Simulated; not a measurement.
# A breaking trace: CO along the axis, between Pt (111) faces with pyramids

Wanted: the geometry, energy and conductance at each step of a pull.

Program: an electronic-structure code. Level of theory: DFT PBE, plane waves, PAW; relaxation of a junction, electrodes held but for their tips, in the first sound run; inputs show where later runs differ. Results are calculated unless marked as measured.

### 1. The starting structure

The cell holds 64 atoms: 62 Pt, 1 C and 1 O. Its edges and angles: a = 8.422 Å, b = 8.422 Å, c = 25.494 Å, α = 90.0°, β = 90.0°, γ = 60.0°. Electrodes: Pt (111) 3x3 face with a four-atom pyramid; the apex atoms were set 5.186 Å apart. Regions: lower lead, 31 atoms (31 Pt); bridge, 2 atoms (1 C and 1 O); upper lead, 31 atoms (31 Pt). The structure is stacked along c, and the current runs across the ab planes.

### 2. Relaxation of the scattering region, displacement 0 Å

The bridge and the electrodes' tips relax, while 54 atoms stay at the lead's spacing, so that the ends still repeat as a lead.

File input.yaml:

```yaml
crystal:
  lattice:
    - [8.4216417639, 0.0, 0.0]
    - [4.210820882, 7.2933557091, 0.0]
    - [0.0, 0.0, 25.4936338385]
  atoms:
    - { symbol: Pt, position: [0.722222222, 0.722222222, 0.0] }
    - { symbol: Pt, position: [0.722222222, 0.055555556, 0.0] }
    - { symbol: Pt, position: [0.722222222, 0.388888889, 0.0] }
    - { symbol: Pt, position: [0.055555556, 0.722222222, 0.0] }
    - { symbol: Pt, position: [0.055555556, 0.055555556, 0.0] }
    - { symbol: Pt, position: [0.055555556, 0.388888889, 0.0] }
    - { symbol: Pt, position: [0.388888889, 0.722222222, 0.0] }
    - { symbol: Pt, position: [0.388888889, 0.055555556, 0.0] }
    - { symbol: Pt, position: [0.388888889, 0.388888889, 0.0] }
    - { symbol: Pt, position: [0.833333333, 0.833333333, 0.089907958] }
    - { symbol: Pt, position: [0.833333333, 0.166666667, 0.089907958] }
    - { symbol: Pt, position: [0.833333333, 0.5, 0.089907958] }
    - { symbol: Pt, position: [0.166666667, 0.833333333, 0.089907958] }
    - { symbol: Pt, position: [0.166666667, 0.166666667, 0.089907958] }
    - { symbol: Pt, position: [0.166666667, 0.5, 0.089907958] }
    - { symbol: Pt, position: [0.5, 0.833333333, 0.089907958] }
    - { symbol: Pt, position: [0.5, 0.166666667, 0.089907958] }
    - { symbol: Pt, position: [0.5, 0.5, 0.089907958] }
    - { symbol: Pt, position: [0.944444444, 0.944444444, 0.179815917] }
    - { symbol: Pt, position: [0.944444444, 0.277777778, 0.179815917] }
    - { symbol: Pt, position: [0.944444444, 0.611111111, 0.179815917] }
    - { symbol: Pt, position: [0.277777778, 0.944444444, 0.179815917] }
    - { symbol: Pt, position: [0.277777778, 0.277777778, 0.179815917] }
    - { symbol: Pt, position: [0.277777778, 0.611111111, 0.179815917] }
    - { symbol: Pt, position: [0.611111111, 0.944444444, 0.179815917] }
    - { symbol: Pt, position: [0.611111111, 0.277777778, 0.179815917] }
    - { symbol: Pt, position: [0.611111111, 0.611111111, 0.179815917] }
    - { symbol: Pt, position: [0.388888889, 0.388888889, 0.269723875] }
    - { symbol: Pt, position: [0.722222222, 0.388888889, 0.269723875] }
    - { symbol: Pt, position: [0.388888889, 0.722222222, 0.269723875] }
    - { symbol: Pt, position: [0.5, 0.5, 0.353338276] }
    - { symbol: C, position: [0.5, 0.5, 0.434001551] }
    - { symbol: O, position: [0.5, 0.5, 0.479895362] }
    - { symbol: Pt, position: [0.5, 0.5, 0.556753765] }
    - { symbol: Pt, position: [0.611111111, 0.611111111, 0.640368167] }
    - { symbol: Pt, position: [0.277777778, 0.611111111, 0.640368167] }
    - { symbol: Pt, position: [0.611111111, 0.277777778, 0.640368167] }
    - { symbol: Pt, position: [0.388888889, 0.388888889, 0.730276125] }
    - { symbol: Pt, position: [0.388888889, 0.722222222, 0.730276125] }
    - { symbol: Pt, position: [0.388888889, 0.055555556, 0.730276125] }
    - { symbol: Pt, position: [0.722222222, 0.388888889, 0.730276125] }
    - { symbol: Pt, position: [0.722222222, 0.722222222, 0.730276125] }
    - { symbol: Pt, position: [0.722222222, 0.055555556, 0.730276125] }
    - { symbol: Pt, position: [0.055555556, 0.388888889, 0.730276125] }
    - { symbol: Pt, position: [0.055555556, 0.722222222, 0.730276125] }
    - { symbol: Pt, position: [0.055555556, 0.055555556, 0.730276125] }
    - { symbol: Pt, position: [0.5, 0.5, 0.820184083] }
    - { symbol: Pt, position: [0.5, 0.833333333, 0.820184083] }
    - { symbol: Pt, position: [0.5, 0.166666667, 0.820184083] }
    - { symbol: Pt, position: [0.833333333, 0.5, 0.820184083] }
    - { symbol: Pt, position: [0.833333333, 0.833333333, 0.820184083] }
    - { symbol: Pt, position: [0.833333333, 0.166666667, 0.820184083] }
    - { symbol: Pt, position: [0.166666667, 0.5, 0.820184083] }
    - { symbol: Pt, position: [0.166666667, 0.833333333, 0.820184083] }
    - { symbol: Pt, position: [0.166666667, 0.166666667, 0.820184083] }
    - { symbol: Pt, position: [0.611111111, 0.611111111, 0.910092042] }
    - { symbol: Pt, position: [0.611111111, 0.944444444, 0.910092042] }
    - { symbol: Pt, position: [0.611111111, 0.277777778, 0.910092042] }
    - { symbol: Pt, position: [0.944444444, 0.611111111, 0.910092042] }
    - { symbol: Pt, position: [0.944444444, 0.944444444, 0.910092042] }
    - { symbol: Pt, position: [0.944444444, 0.277777778, 0.910092042] }
    - { symbol: Pt, position: [0.277777778, 0.611111111, 0.910092042] }
    - { symbol: Pt, position: [0.277777778, 0.944444444, 0.910092042] }
    - { symbol: Pt, position: [0.277777778, 0.277777778, 0.910092042] }
kpoints:
  mp_grid: { grid: [2, 2, 1] }
scf:
  occupations: { method: fermi_dirac, width: 0.1 }
hamiltonian:
  xc: pbe
relax:
  constraints:
    - { sites: [0, 1, 2, 3, 4, 5, 6, 7, 8, 9, 10, 11, 12, 13, 14, 15, 16, 17, 18, 19, 20, 21, 22, 23, 24, 25, 26, 37, 38, 39, 40, 41, 42, 43, 44, 45, 46, 47, 48, 49, 50, 51, 52, 53, 54, 55, 56, 57, 58, 59, 60, 61, 62, 63] }
  f_tol: 0.05
  max_steps: 45
```

Command:

```sh
dft run input.yaml --threads 16 --pin off --max-ram 61440MiB --backend cuda --events-out ev --progress --plain --runs-dir out --max-vram 78GiB
```

Numbers of over 12 decimals in the logs are rounded to 6 here.

Log:

```text
Engine: dft, aarch64-unknown-linux-gnu
Pseudopotentials: kind: paw
Pseudopotential: Pt, paw, valence charge 18, recommended cutoff 420 eV (normal), Pt.paw
Pseudopotential: C, paw, valence charge 4, recommended cutoff 420 eV (normal), C.paw
Pseudopotential: O, paw, valence charge 6, recommended cutoff 420 eV (normal), O.paw
Functional definition: PBE
  parameter kappa = 0.804
  parameter beta = 0.066725
  exchange = pbe_x(kappa = kappa, mu = beta*pi^2/3)
  correlation = pbe_c(beta = beta)
[...]
Crystal: 64 atoms, lattice volume = 1565.871 Å³
Basis set: ecut = 420 eV, 30571 PW (Γ), exchange–correlation on 120×120×360 points (8 copies of the dense FFT grid, shifted against one another)
Bands: 676, of which v1, the nominal top of the filled ones, is band 563 counted from 1 (562 counted from 0)
Symmetry: 6 space group operations
Space group: P3m1 (ITA 156), of the structure as read, at distance tolerance 1.2e-4 Å
k-points: 2 of 4
Non-local potential: Pt, projectors of the file, l = 0: 3, l = 1: 2, l = 2: 2, l = 3: 1
Non-local potential: C, projectors of the file, l = 0: 2, l = 1: 2, l = 2: 1
Non-local potential: O, projectors of the file, l = 0: 2, l = 1: 2, l = 2: 1
PAW form: soft (Blöchl's): semilocal exchange-correlation on the pseudo side does not see the compensation charge
PAW one-centre angular grid: Pt, 590 points (default); XC on 64 Gauss nodes
PAW one-centre angular grid: C, 110 points (default); XC on 64 Gauss nodes
PAW one-centre angular grid: O, 110 points (default); XC on 64 Gauss nodes
Initial density: superposition of atomic densities (neutral atoms: chi_scale 0, normalization atom), corrected by the library's trained network
Initial wavefunctions: pseudopotential atomic-orbital guess
[...]
Functional: x = pbe(κ = 0.804, μ = 0.219515), c = pbe(β = 0.066725)
SCF iter   1: F=—  HF=-777229.999733 eV  |F-HF|=—  |Δ(HF+E_count)|=         —  Δρ=1.82e-2  dr2=9.60e1  ethr=1.77e-3  ⟨swp⟩=7.5  Hψ=4833  notcnv=0  defer=109
preconditioner: auto → LDOS  [metal: Δε(μ)=0.031 eV  Ē_g=7.348 eV  σ=0.100 eV  W_gap=0.08  n_scr=434 (ndim 8)  ℏωp=23.6 eV  f_vac=0.316  D(μ)=91.65/eV (n_scr^D=932)  β→1.0]
SCF iter   2: F=—  HF=-777229.213094 eV  |F-HF|=—  |Δ(HF+E_count)|=   7.87e-1  Δρ=6.74e-3  dr2=2.77e0  ethr=1.77e-3  ⟨swp⟩=2.0  Hψ=1595  notcnv=0  defer=121
[...]
SCF iter   9: F=-777229.193912 eV  HF=-777229.193936 eV  |F-HF|=2.44e-5  |Δ(HF+E_count)|=   8.73e-6  Δρ=2.40e-5  dr2=2.65e-5  ethr=5.55e-9  ⟨swp⟩=3.0  Hψ=4351  notcnv=0
SCF 1 converged in 9 iterations: F = -777229.193912 eV  dr2 = 2.65e-5
  greatest PAW one-centre occupation: 1.000 electrons in one spin orbital (limit 2), on the Pt atom at site 63 (counted from 0), in its partial waves of l = 0
relax step   1: F+E_penalty+E_count = -777229.19391154 eV  Δ(F+E_penalty+E_count) = +0.000e0 eV  max|allowed force component| = 3.550e0 eV/Å  Δτ_max = 0.0000 Å  (9 SCF iters, dr2 threshold 6.25e-5 eV, accepted)
[...]
SCF iter   1: F=—  HF=-777230.818178 eV  |F-HF|=—  |Δ(HF+E_count)|=         —  Δρ=2.64e-2  dr2=8.76e1  ethr=3.10e-3  ⟨swp⟩=4.5  Hψ=2751  notcnv=0  defer=121
preconditioner: auto → LDOS  [metal: Δε(μ)=0.013 eV  Ē_g=7.470 eV  σ=0.100 eV  W_gap=0.03  n_scr=434 (ndim 8)  ℏωp=23.6 eV  f_vac=0.323  D(μ)=106.25/eV (n_scr^D=1132)  β→1.0]
SCF iter   2: F=—  HF=-777230.019803 eV  |F-HF|=—  |Δ(HF+E_count)|=   7.98e-1  Δρ=1.06e-2  dr2=1.78e0  ethr=3.10e-3  ⟨swp⟩=2.0  Hψ=1573  notcnv=0  defer=123
[...]
SCF iter  10: F=-777229.837036 eV  HF=-777229.837065 eV  |F-HF|=2.94e-5  |Δ(HF+E_count)|=   7.88e-6  Δρ=2.72e-5  dr2=3.35e-5  ethr=8.88e-9  ⟨swp⟩=2.5  Hψ=4216  notcnv=0
SCF 2 converged in 10 iterations: F = -777229.837036 eV  dr2 = 3.35e-5
  greatest PAW one-centre occupation: 1.000 electrons in one spin orbital (limit 2), on the Pt atom at site 37 (counted from 0), in its partial waves of l = 0
relax step   2: F+E_penalty+E_count = -777229.83703552 eV  Δ(F+E_penalty+E_count) = -6.431e-1 eV  max|allowed force component| = 1.884e0 eV/Å  Δτ_max = 0.1951 Å  (10 SCF iters, dr2 threshold 1.00e-4 eV, accepted)
[...]
iter 1 solved again at ethr=3.07e-3 eV; its pass at ethr=3.10e-3 eV (dr2=3.45e1 eV) is discarded
[...]
SCF 3 converged in 8 iterations: F = -777230.360989 eV  dr2 = 5.84e-5
[...]
relax step   3: F+E_penalty+E_count = -777230.36098942 eV  Δ(F+E_penalty+E_count) = -5.240e-1 eV  max|allowed force component| = 1.375e0 eV/Å  Δτ_max = 0.1490 Å  (8 SCF iters, dr2 threshold 1.00e-4 eV, accepted)
[...]
relax step   4: F+E_penalty+E_count = -777230.52109844 eV  Δ(F+E_penalty+E_count) = -1.601e-1 eV  max|allowed force component| = 2.572e0 eV/Å  Δτ_max = 0.2000 Å  (8 SCF iters, dr2 threshold 1.00e-4 eV, accepted)
[...]
relax step   5: F+E_penalty+E_count = -777230.58084836 eV  Δ(F+E_penalty+E_count) = -5.975e-2 eV  max|allowed force component| = 2.687e0 eV/Å  Δτ_max = 0.1138 Å  (7 SCF iters, dr2 threshold 1.00e-4 eV, accepted)
[...]
relax step   6: F+E_penalty+E_count = -777230.61657507 eV  Δ(F+E_penalty+E_count) = -3.573e-2 eV  max|allowed force component| = 1.493e-1 eV/Å  Δτ_max = 0.0456 Å  (5 SCF iters, dr2 threshold 1.00e-4 eV, accepted)
[...]
SCF 7 converged in 8 iterations: F = -777230.617269 eV  dr2 = 5.36e-8
relax step   7: F+E_penalty+E_count = -777230.61726938 eV  Δ(F+E_penalty+E_count) = -6.943e-4 eV  max|allowed force component| = 1.710e-2 eV/Å  Δτ_max = 0.0040 Å  (8 SCF iters, accepted)
SCF converged after 8 iterations
[...]
- { symbol: Pt, position: [0.722222, 0.388889, 0.0] }
    - { symbol: Pt, position: [0.055556, 0.722222, 0.0] }
    - { symbol: Pt, position: [0.055556, 0.055556, 0.0] }
    - { symbol: Pt, position: [0.055556, 0.388889, 0.0] }
    - { symbol: Pt, position: [0.388888889, 0.722222, 0.0] }
    - { symbol: Pt, position: [0.388889, 0.055556, 0.0] }
    - { symbol: Pt, position: [0.388888889, 0.388889, 0.0] }
    - { symbol: Pt, position: [0.833333, 0.833333, 0.089907958] }
    - { symbol: Pt, position: [0.833333333, 0.166667, 0.089907958] }
    - { symbol: Pt, position: [0.833333, 0.500000, 0.089907958] }
    - { symbol: Pt, position: [0.166667, 0.833333, 0.089907958] }
    - { symbol: Pt, position: [0.166667, 0.166667, 0.089907958] }
    - { symbol: Pt, position: [0.166667, 0.500000, 0.089907958] }
    - { symbol: Pt, position: [0.5, 0.833333, 0.089907958] }
    - { symbol: Pt, position: [0.500000, 0.166667, 0.089907958] }
    - { symbol: Pt, position: [0.500000, 0.500000, 0.089907958] }
    - { symbol: Pt, position: [0.944444, 0.944444, 0.179815917] }
    - { symbol: Pt, position: [0.944444444, 0.277777778, 0.179815917] }
    - { symbol: Pt, position: [0.944444, 0.611111, 0.179815917] }
    - { symbol: Pt, position: [0.277777778, 0.944444, 0.179815917] }
    - { symbol: Pt, position: [0.277778, 0.277778, 0.179815917] }
    - { symbol: Pt, position: [0.277777778, 0.611111, 0.179815917] }
    - { symbol: Pt, position: [0.611111, 0.944444, 0.179815917] }
    - { symbol: Pt, position: [0.611111, 0.277778, 0.179815917] }
    - { symbol: Pt, position: [0.611111111, 0.611111111, 0.179815917] }
    - { symbol: Pt, position: [0.391313, 0.391313, 0.263344] }
    - { symbol: Pt, position: [0.717375, 0.391313, 0.263344] }
    - { symbol: Pt, position: [0.391313, 0.717375, 0.263344] }
    - { symbol: Pt, position: [0.500000, 0.500000, 0.347171] }
    - { symbol: C, position: [0.500000, 0.500000, 0.419147] }
    - { symbol: O, position: [0.500000, 0.500000, 0.465070] }
    - { symbol: Pt, position: [0.500000, 0.500000, 0.567797] }
    - { symbol: Pt, position: [0.610564, 0.610564, 0.647031] }
    - { symbol: Pt, position: [0.278872, 0.610564, 0.647031] }
    - { symbol: Pt, position: [0.610564, 0.278872, 0.647031] }
    - { symbol: Pt, position: [0.388888889, 0.388889, 0.730276] }
    - { symbol: Pt, position: [0.388888889, 0.722222, 0.730276] }
    - { symbol: Pt, position: [0.388889, 0.055556, 0.730276] }
    - { symbol: Pt, position: [0.722222, 0.388889, 0.730276] }
    - { symbol: Pt, position: [0.722222, 0.722222, 0.730276] }
    - { symbol: Pt, position: [0.722222222, 0.055556, 0.730276] }
    - { symbol: Pt, position: [0.055556, 0.388889, 0.730276] }
[...]
- { symbol: Pt, position: [0.166667, 0.500000, 0.820184083] }
    - { symbol: Pt, position: [0.166667, 0.833333, 0.820184083] }
    - { symbol: Pt, position: [0.166667, 0.166667, 0.820184083] }
    - { symbol: Pt, position: [0.611111111, 0.611111111, 0.910092] }
    - { symbol: Pt, position: [0.611111, 0.944444, 0.910092] }
    - { symbol: Pt, position: [0.611111, 0.277778, 0.910092] }
    - { symbol: Pt, position: [0.944444, 0.611111, 0.910092] }
    - { symbol: Pt, position: [0.944444, 0.944444, 0.910092] }
    - { symbol: Pt, position: [0.944444444, 0.277777778, 0.910092] }
    - { symbol: Pt, position: [0.277777778, 0.611111, 0.910092] }
    - { symbol: Pt, position: [0.277777778, 0.944444, 0.910092] }
    - { symbol: Pt, position: [0.277778, 0.277778, 0.910092] }
```

It took 11 s on 1 × NVIDIA GB200 with 16 threads of Arm Neoverse V2, shared host; peak memory 1.7 GiB.

The steps of the relaxation:

| step | energy less that of the first step (eV) | largest force component (eV/Å) |
| --- | --- | --- |
| 1 | 0.0000 | 3.5502 |
| 2 | -0.6431 | 1.8843 |
| 3 | -1.1671 | 1.3752 |
| 4 | -1.3272 | 2.5722 |
| 5 | -1.3869 | 2.6867 |
| 6 | -1.4227 | 0.1493 |
| 7 | -1.4234 | 0.0171 |

Forces are held to the 6 operations that the run works with; a distortion that breaks them can't arise in this run.

The atoms that moved most (Å):

| atom | dx | dy | dz | length |
| --- | --- | --- | --- | --- |
| C32 | 0.000 | 0.000 | -0.379 | 0.379 |
| O33 | 0.000 | 0.000 | -0.378 | 0.378 |
| Pt34 | 0.000 | 0.000 | 0.282 | 0.282 |
| Pt35 | -0.007 | -0.004 | 0.170 | 0.170 |
| Pt37 | 0.000 | 0.008 | 0.170 | 0.170 |
| Pt36 | 0.007 | -0.004 | 0.170 | 0.170 |
| Pt30 | 0.000 | -0.035 | -0.163 | 0.166 |
| Pt29 | -0.031 | 0.018 | -0.163 | 0.166 |

This step gave:

* energy at zero smearing: -777228.9457 eV

The largest force component on a free atom ends at 0.017 eV/Å, under the limit of 0.05. The apex atoms end 5.62 Å apart, and their nearest bridge atoms lie at 1.83 Å (Pt–C) and 2.62 Å (Pt–O).

[end of part 1 of 6]

[Logs are printed without paths, hosts, clocks, repeated set-up lines and the standing remarks that a program may print on its own settings, such as how far it seeks lower states.]

[Hosts, paths, dates, database ids (printed as entryN), source tags and the programs' standing remarks are cut or masked in the printed files.]
